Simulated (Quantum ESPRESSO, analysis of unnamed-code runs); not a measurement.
Records of electronic-structure calculations. Some values are withheld and marked by numbers in brackets.

**BN (F-43m):H_i (10-fold void) (0), modes by finite differences (Quantum ESPRESSO)**

The cell holds 129 atoms: 64 B, 64 N and 1 H. Its edges and angles: a = 10.251 Å, b = 10.251 Å, c = 10.251 Å, α = 60.0°, β = 60.0°, γ = 60.0°. It derives from BN. Nearest the centre at fractional (0.188, 0.688, 0.688): H129 at 0.00 Å, B63 at 1.58 Å, B31 at 1.58 Å, B55 at 1.58 Å, B61 at 1.58 Å, N32 at 1.84 Å, N56 at 1.84 Å, N62 at 1.85 Å.

| Item | Value |
| --- | --- |
| method | Quantum ESPRESSO plane-wave DFT, PBE, GBRV 1.5 PBE potentials; relaxation of all atoms of a defect supercell at fixed charge in a uniform background (and 2 further levels or steps) |
| program | Quantum ESPRESSO 7.5 and analysis of the unnamed code runs 0.2.0 |
| settings of one run | cutoff 612.256 eV, 265 bands, valence B: 3.0, N: 5.0, H: 1.0 e, potential kinds B: us, N: us, H: us |
| cost | 31 runs, 61 min in all on 4 MPI ranks of Arm Neoverse V1, shared host (the runs of this entry) |
| notes | Limits: harmonic modes at zero temperature, one cell at the zone centre, and PBE’s own bond lengths, which move frequencies by a few per cent; hydrogen in a bridge or a short hydrogen bond is strongly anharmonic, and modes on the outer displaced atoms depend on the cut. |
| atoms displaced | 5 |
| highest modes | [1] |
| highest mode lies on | H129, share 0.92 |

**Question.** What are the withheld values?

[1] highest modes (H_i (10-fold void)): 1194, 1190 (2 modes), 979, 894 (2 modes) cm⁻¹. The highest mode lies at 1194 cm⁻¹, with a share of 0.92 on H129.

[Hosts, paths, dates, database ids (printed as entryN), source tags and the programs' standing remarks are cut or masked in the printed files.]
